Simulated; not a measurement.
In doubt: masses and optical values from hybrid runs of this build are listed as unsure (in some of the runs), which bears on the screening that GW takes from such a start.

Consider SnSeS (2H monolayer (Janus)).

The cell holds 3 atoms: 1 Sn, 1 S and 1 Se. Cell: a = 3.648 Å, b = 3.648 Å, c = 29.800 Å, α = 90.0°, β = 90.0°, γ = 120.0°. Vacuum lies along c.

```xyz
3
Lattice="3.6478 0.0000 0.0000 -1.8239 3.1591 0.0000 0.0000 0.0000 29.8000" Properties=species:S:1:pos:R:3
Sn    0.0000    2.1060   14.9776
S     1.8239    1.0530   16.5550
Se    1.8239    1.0530   13.2450
```

The structure was relaxed with PBEsol. The runs that relaxed it are not among those shown.

Gaps computed with an electronic-structure code without a self-energy: PBEsol 0.12 eV, PBEsol+SOC 0.00 eV and HSE06 1.38 eV.

Q: What gap should G0W0 on HSE06 give (3×3×1 mesh, 389 empty bands, screening to 63 eV, PAW set soft_1 files)?

About 1.63 eV: on its mesh the run moves the gap from 1.38 eV by +0.24 eV. Among the scalar-relativistic levels given, HSE06 is nearest (−0.25 eV). Bands and cutoff are finite, so the gap is not at the basis limit. The miss can reach some tenths of an eV and take either sign; the mesh is an error of its own. Mesh or cutoff lie under what a gap needs, so these runs test behaviour and cost; their gaps are not to be quoted. The program warns that the mesh is coarse for exact exchange, which bears on the hybrid start's gap. The mesh in the plane is coarse for a sheet; gap and any exciton binding can still move on denser ones. The many-body steps are scalar-relativistic: spin-orbit coupling is not in them.

Measured cost of this study's runs, whether or not they are used above (SnSeS, 3 atoms, cutoff 420 eV), all on 8 threads of AMD EPYC 7B13 (Zen 3), shared host:

| run | level | k-mesh | empty bands | screening cutoff | frequencies | wall time |
| --- | --- | --- | --- | --- | --- | --- |
| SCF and bands | PBEsol | 6×6×1 | – | – | – | 2.7 s |
| SCF | HSE06 | 3×3×1 | – | – | – | 9.7 s |
| G0W0 | HSE06 | 3×3×1 | 389 | 63 eV | contour deformation | 77 s |
| SCF and bands | PBEsol, spin-orbit | 9×9×1 | – | – | – | 15 s |

[Paths, hosts, dates, memory and timing lines, banners, echoed tables and standing remarks are left out of the program output.]

[Logs are printed without paths, hosts, clocks, repeated set-up lines and the standing remarks that a program may print on its own settings, such as how far it seeks lower states.]

[Runs of the session that timed out or met a known fault of the program may be left out.]

[Cells called generated may have been cut or substituted from an entry of the Crystallography Open Database or the Materials Project.]

[Hosts, paths, dates, database ids (printed as entryN), source tags and the programs' standing remarks are cut or masked in the printed files.]
